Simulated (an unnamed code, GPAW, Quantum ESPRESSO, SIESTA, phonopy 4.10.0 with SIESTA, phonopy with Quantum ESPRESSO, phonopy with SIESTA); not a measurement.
# Cs3P (Pm-3m): zone-centre modes from displaced atoms, part 2 of 2

Is this structure of Cs3P (Pm-3m) stable at the zone centre, and do the programs agree?

Quantum ESPRESSO 7.5; DFT LDA, scalar-relativistic, plane waves, JTH PAW pseudopotentials (first level; the others are named where they enter).

So far. Step 5 (From forces to phonons, Quantum ESPRESSO LDA (own cell)): The lowest optical mode at Γ lies at 3 cm⁻¹. Step 6 (Displaced cells, SIESTA LDA SZP): The largest force components lie between 0.031 and 0.033 eV/Å.

The structure was built from a prototype and need not be the compound's stable phase.

**7. Force constants by phonopy, SIESTA LDA SZP**

Level of this step: DFT LDA, numerical atomic orbitals (SZP), PseudoDojo norm-conserving pseudopotentials converted to PSML (phonopy 4.10.0 with SIESTA).

File phonons.py:

```python
import numpy as np
import phonopy

ph = phonopy.load('phonopy_disp.yaml', produce_fc=False, is_nac=False)
f = np.load('forces.npy')
ph.forces = f - f.mean(axis=1, keepdims=True)
ph.produce_force_constants()
ph.symmetrize_force_constants()
ph.run_qpoints([[0, 0, 0]])
print('THz', np.round(ph.qpoints.frequencies[0], 3))
ph.set_irreps([0, 0, 0], degeneracy_tolerance=0.05)
ph.show_irreps()
```

On the command line:

```console
$ python phonons.py
```

Log:

```text
THz [-0.     0.     0.     0.678  0.678  0.678  1.448  1.448  1.448  5.582
  5.582  5.582]

-------------------------------
  Irreducible representations
-------------------------------
q-point: [0. 0. 0.]
Point group: m-3m
Point group at q-point: m-3m

Original rotation matrices:

     1         2         3         4         5         6
 --------  --------  --------  --------  --------  --------
  1  0  0  -1  0  0   0 -1  0   0  1  0  -1  0  0   1  0  0
  0  1  0   0 -1  0   1  0  0  -1  0  0   0 -1  0   0  1  0
  0  0  1   0  0 -1   0  0  1   0  0 -1   0  0  1   0  0 -1

     7         8         9        10        11        12
 --------  --------  --------  --------  --------  --------
  0  1  0   0 -1  0   1  0  0  -1  0  0   0 -1  0   0  1  0
 -1  0  0   1  0  0   0 -1  0   0  1  0  -1  0  0   1  0  0
  0  0  1   0  0 -1   0  0 -1   0  0  1   0  0 -1   0  0  1

    13        14        15        16        17        18
 --------  --------  --------  --------  --------  --------
 -1  0  0   1  0  0   0  1  0   0 -1  0   0  0  1   0  0 -1
  0  1  0   0 -1  0   1  0  0  -1  0  0   1  0  0  -1  0  0
  0  0 -1   0  0  1   0  0 -1   0  0  1   0  1  0   0 -1  0

    19        20        21        22        23        24
 --------  --------  --------  --------  --------  --------
  0  0  1   0  0 -1   0  0  1   0  0 -1   0  0  1   0  0 -1
  0 -1  0   0  1  0  -1  0  0   1  0  0   0  1  0   0 -1  0
  1  0  0  -1  0  0   0 -1  0   0  1  0  -1  0  0   1  0  0

    25        26        27        28        29        30
 --------  --------  --------  --------  --------  --------
  0  0 -1   0  0  1   0  0 -1   0  0  1   0  0 -1   0  0  1
  1  0  0  -1  0  0   0 -1  0   0  1  0  -1  0  0   1  0  0
  0 -1  0   0  1  0  -1  0  0   1  0  0   0  1  0   0 -1  0

    31        32        33        34        35        36
 --------  --------  --------  --------  --------  --------
  0  0 -1   0  0  1   0  1  0   0 -1  0   1  0  0  -1  0  0
[...]
37        38        39        40        41        42
 --------  --------  --------  --------  --------  --------
[...]
43        44        45        46        47        48
 --------  --------  --------  --------  --------  --------
[...]
Transformation matrix:

 1.000  0.000  0.000
 0.000  1.000  0.000
 0.000  0.000  1.000

Rotation matrices after transformation matrix:

     E         i        C4        S4       C4^2       sgh
 --------  --------  --------  --------  --------  --------
[...]
C4        S4       C4^2       sgh       C2        sgd
 --------  --------  --------  --------  --------  --------
[...]
C4^2       sgh       C2        sgd       C3        S6
 --------  --------  --------  --------  --------  --------
[...]
C2        sgd       C3        S6        C4        S4
 --------  --------  --------  --------  --------  --------
[...]
C3        S6        C2        sgd       C3        S6
 --------  --------  --------  --------  --------  --------
[...]
C4        S4        C3        S6        C4        S4
 --------  --------  --------  --------  --------  --------
[...]
0  1  0   0 -1  0   0  0  1   0  0 -1   0  0  1   0  0 -1
  1  0  0  -1  0  0   1  0  0  -1  0  0   0 -1  0   0  1  0

    C3        S6        C2        sgd       C3        S6
 --------  --------  --------  --------  --------  --------
  0 -1  0   0  1  0  -1  0  0   1  0  0   0 -1  0   0  1  0
  0  0  1   0  0 -1   0  0  1   0  0 -1   0  0 -1   0  0  1
 -1  0  0   1  0  0   0  1  0   0 -1  0   1  0  0  -1  0  0

    C2        sgd       C3        S6        C4        S4
 --------  --------  --------  --------  --------  --------
 -1  0  0   1  0  0   0  1  0   0 -1  0   1  0  0  -1  0  0
  0  0 -1   0  0  1   0  0 -1   0  0  1   0  0 -1   0  0  1
  0 -1  0   0  1  0  -1  0  0   1  0  0   0  1  0   0 -1  0

Character table:

  1 (  -0.000): T1u
    ( 3,   0.0) ( 3, 180.0) ( 1,   0.0) ( 1, 180.0) ( 1, 180.0) ( 1,   0.0)
    ( 1,   0.0) ( 1, 180.0) ( 1, 180.0) ( 1,   0.0) ( 1, 180.0) ( 1,   0.0)
    ( 1, 180.0) ( 1,   0.0) ( 1, 180.0) ( 1,   0.0) ( 0,   0.0) ( 0,   0.0)
    ( 1, 180.0) ( 1,   0.0) ( 0,   0.0) ( 0,   0.0) ( 1,   0.0) ( 1, 180.0)
    ( 0,   0.0) ( 0,   0.0) ( 1, 180.0) ( 1,   0.0) ( 0,   0.0) ( 0,   0.0)
    ( 1,   0.0) ( 1, 180.0) ( 0,   0.0) ( 0,   0.0) ( 1,   0.0) ( 1, 180.0)
    ( 0,   0.0) ( 0,   0.0) ( 1, 180.0) ( 1,   0.0) ( 0,   0.0) ( 0,   0.0)
    ( 1, 180.0) ( 1,   0.0) ( 0,   0.0) ( 0,   0.0) ( 1,   0.0) ( 1, 180.0)

  4 (   0.678): T2u
    ( 3,   0.0) ( 3, 180.0) ( 1, 180.0) ( 1,   0.0) ( 1, 180.0) ( 1,   0.0)
    ( 1, 180.0) ( 1,   0.0) ( 1, 180.0) ( 1,   0.0) ( 1,   0.0) ( 1, 180.0)
    ( 1, 180.0) ( 1,   0.0) ( 1,   0.0) ( 1, 180.0) ( 0,   0.0) ( 0,   0.0)
    ( 1,   0.0) ( 1, 180.0) ( 0,   0.0) ( 0,   0.0) ( 1, 180.0) ( 1,   0.0)
    ( 0,   0.0) ( 0,   0.0) ( 1,   0.0) ( 1, 180.0) ( 0,   0.0) ( 0,   0.0)
    ( 1, 180.0) ( 1,   0.0) ( 0,   0.0) ( 0,   0.0) ( 1, 180.0) ( 1,   0.0)
    ( 0,   0.0) ( 0,   0.0) ( 1,   0.0) ( 1, 180.0) ( 0,   0.0) ( 0,   0.0)
    ( 1,   0.0) ( 1, 180.0) ( 0,   0.0) ( 0,   0.0) ( 1, 180.0) ( 1,   0.0)

  7 (   1.448): T1u
[...]
10 (   5.582): T1u
    ( 3,   0.0) ( 3, 180.0) ( 1,   0.0) ( 1, 180.0) ( 1, 180.0) ( 1,   0.0)
    ( 1,   0.0) ( 1, 180.0) ( 1, 180.0) ( 1,   0.0) ( 1, 180.0) ( 1,   0.0)
    ( 1, 180.0) ( 1,   0.0) ( 1, 180.0) ( 1,   0.0) ( 0,   0.0) ( 0,   0.0)
    ( 1, 180.0) ( 1,   0.0) ( 0,   0.0) ( 0,   0.0) ( 1,   0.0) ( 1, 180.0)
    ( 0,   0.0) ( 0,   0.0) ( 1, 180.0) ( 1,   0.0) ( 0,   0.0) ( 0,   0.0)
    ( 1,   0.0) ( 1, 180.0) ( 0,   0.0) ( 0,   0.0) ( 1,   0.0) ( 1, 180.0)
    ( 0,   0.0) ( 0,   0.0) ( 1, 180.0) ( 1,   0.0) ( 0,   0.0) ( 0,   0.0)
    ( 1, 180.0) ( 1,   0.0) ( 0,   0.0) ( 0,   0.0) ( 1,   0.0) ( 1, 180.0)
```

Worked out from the results:

- highest optical zone-centre mode (no LO-TO term): 186.2 cm⁻¹
- lowest optical zone-centre mode: 22.6 cm⁻¹

No LO-TO term; unit eigenvectors of the mass-weighted matrix. The modes at Γ (shares of kinetic energy by element, %):

```csv
mode,frequency (cm⁻¹),symmetry,P %,Cs %
1,0.0,T1u,7,93
2,0.0,T1u,7,93
3,0.0,T1u,7,93
4,22.6,T2u,0,100
5,22.6,T2u,0,100
6,22.6,T2u,0,100
7,48.3,T1u,15,85
8,48.3,T1u,15,85
9,48.3,T1u,15,85
10,186.2,T1u,77,23
11,186.2,T1u,77,23
12,186.2,T1u,77,23
```

Displacements in mode 5 (22.6 cm⁻¹), the largest set to 1:
```
P1   0.00  0.00  0.00
Cs2  0.00  0.06  1.00
Cs3  0.23  0.00 -1.00
Cs4 -0.23 -0.06  0.00
```

Displacements in mode 8 (48.3 cm⁻¹), the largest set to 1:
```
P1   0.24  1.00 -0.97
Cs2  0.20 -0.54  0.52
Cs3 -0.13  0.84  0.52
Cs4 -0.13 -0.54 -0.81
```

The highest optical mode goes from 134 cm⁻¹ in the first level to 186 cm⁻¹ in the same cell.

**8. The two compared: Quantum ESPRESSO LDA JTH PAW 40 (own cell) and SIESTA LDA SZP**

Both runs label their modes, so like is set beside like.

Numbers from this step:

| Quantity | Value |
| --- | --- |
| root-mean-square difference | 34.8 cm⁻¹ |
| largest difference | 52.4 cm⁻¹ |

Optical modes, paired by symmetry label. Frequencies side by side, by row:

```csv
q (reciprocal lattice),mode,Quantum ESPRESSO LDA JTH PAW 40 (own cell) (cm⁻¹),SIESTA LDA SZP (cm⁻¹)
0 0 0,4,2.59,22.6
0 0 0,5,2.59,22.6
0 0 0,6,2.59,22.6
0 0 0,7,26.23,48.29
0 0 0,8,26.23,48.29
0 0 0,9,26.23,48.29
0 0 0,10,133.8,186.2
0 0 0,11,133.8,186.2
0 0 0,12,133.8,186.2
```

The largest difference on the solved modes is 52.4 cm⁻¹, 39 % of the first level's highest frequency, on a mode that goes from 134 to 186 cm⁻¹. With one functional a miss of this size is no scatter between programs: it points to the atomic-orbital basis or the pseudopotentials of the second run.

**9. Displaced cells, GPAW LDA dzp**

Atomic orbitals (dzp) on a grid make a smaller and less complete basis than plane waves.

This step: DFT LDA, scalar-relativistic, numerical atomic orbitals (dzp), GPAW PAW setups (GPAW 26.7.0).

File forces.py:

```python
import os
import numpy as np
from ase.io import read, write
from gpaw import GPAW, FermiDirac
from glob import glob
from ase.parallel import parprint, world

def calculator(label):
    return GPAW(mode='lcao', basis='dzp', h=0.14, xc='LDA', kpts={'size': (6, 6, 6), 'gamma': True},
                occupations=FermiDirac(0.1), convergence={'density': 1e-7}, maxiter=200, txt=label + '.txt')

forces = []
for name in sorted(glob('POSCAR-*')):
    atoms = read(name, format='vasp')
    atoms.calc = calculator(name.replace('POSCAR', 'disp'))
    forces.append(atoms.get_forces())
    parprint(name, 'energy', round(atoms.get_potential_energy(), 6), 'eV  largest force', round(float(abs(forces[-1]).max()), 5), 'eV/A', flush=True)
if world.rank == 0:
    np.save('forces.npy', np.array(forces))
```

File POSCAR:

```
P  Cs
 1.0000000000000000
     6.8066578000000018    0.0000000000000000    0.0000000000000000
     0.0000000000000000    6.8066578000000018    0.0000000000000000
     0.0000000000000000    0.0000000000000000    6.8066578000000018
 P   Cs 
   1   3
Direct
  0.0000000000000000  0.0000000000000000  0.0000000000000000
  0.5000000000000000  0.0000000000000000  0.0000000000000000
  0.0000000000000000  0.5000000000000000  0.0000000000000000
  0.0000000000000000  0.0000000000000000  0.5000000000000000
```

File displace.py:

```python
import phonopy
from phonopy.interface.calculator import read_crystal_structure, write_supercells_with_displacements

cell, info = read_crystal_structure('POSCAR', interface_mode='vasp')
ph = phonopy.Phonopy(cell, supercell_matrix=[1, 1, 1], primitive_matrix='P')
ph.generate_displacements(distance=0.01)
write_supercells_with_displacements('vasp', ph.supercell, ph.supercells_with_displacements)
ph.save('phonopy_disp.yaml')
print(len(ph.supercells_with_displacements), 'displaced supercells of', len(ph.supercell), 'atoms')
```

On the command line:

```console
$ python displace.py
$ mpirun -n 4 gpaw python forces.py
```

Log:

```text
POSCAR-001 energy -8.818622 eV  largest force 0.01938 eV/A
```

The run was cut off at its time limit.

The time allotted to this level ran out, so this level gives no phonons.

**10. The ladder**

Results are set side by side.

Optical modes at the zone centre, no LO-TO term. Levels:

```csv
level,volume (Å³/atom),highest (cm⁻¹),median (cm⁻¹),lowest optical (cm⁻¹),imaginary modes
Quantum ESPRESSO LDA JTH PAW 40 (own cell),78.84,133.8,26.2,2.6,0
SIESTA LDA SZP,78.84,186.2,48.3,22.6,0
```

The highest mode spans 133.8 to 186.2 cm⁻¹ over the rows.

**11. What came out**

| Property | Result |
| --- | --- |
| space group after relaxation | Pm-3m |
| highest and lowest optical mode, Quantum ESPRESSO LDA JTH PAW 40 (own cell) | 134 and 3 cm⁻¹ |
| highest and lowest optical mode, SIESTA LDA SZP | 186 and 23 cm⁻¹ |
| highest optical zone-centre mode (no LO-TO term) (first level) | 133.8 cm⁻¹ |

**Reading.** With Quantum ESPRESSO LDA the optical modes of Cs3P at the zone centre run from 3 to 134 cm⁻¹, so one mode is marginal. In the first level's cell, SIESTA LDA SZP misses Quantum ESPRESSO LDA JTH PAW 40 by 26 % of its highest frequency (root mean square). The levels ran on unlike k meshes (6×6×6 and 8×8×8), which enters the differences in a metal. No phonons were obtained from GPAW LDA dzp. No row of the table has an imaginary mode at the zone centre; other wavevectors were not solved. These are harmonic frequencies at zero temperature: anharmonic shifts and linewidths and thermal expansion are left out. Spin-orbit coupling is left out, which can matter for the heavy elements here. The functional closes or nearly closes the gap here, so the crystal was run with smearing as for a metal, whatever it is in nature. The unnamed code's run uses PAW files made for PBE under another functional. The structure is a hypothetical one, built on a prototype. The electrons are smeared by 0.1 eV in the forces, which acts like an electron temperature; in a metal or semimetal, modes can move by several per cent with it and with the k mesh.

[Host names and launcher messages were left out of these logs when they were recorded.]

[Logs are printed without paths, hosts, clocks, repeated set-up lines and the standing remarks that a program may print on its own settings, such as how far it seeks lower states.]

[Hosts, paths, dates, database ids (printed as entryN), source tags and the programs' standing remarks are cut or masked in the printed files.]
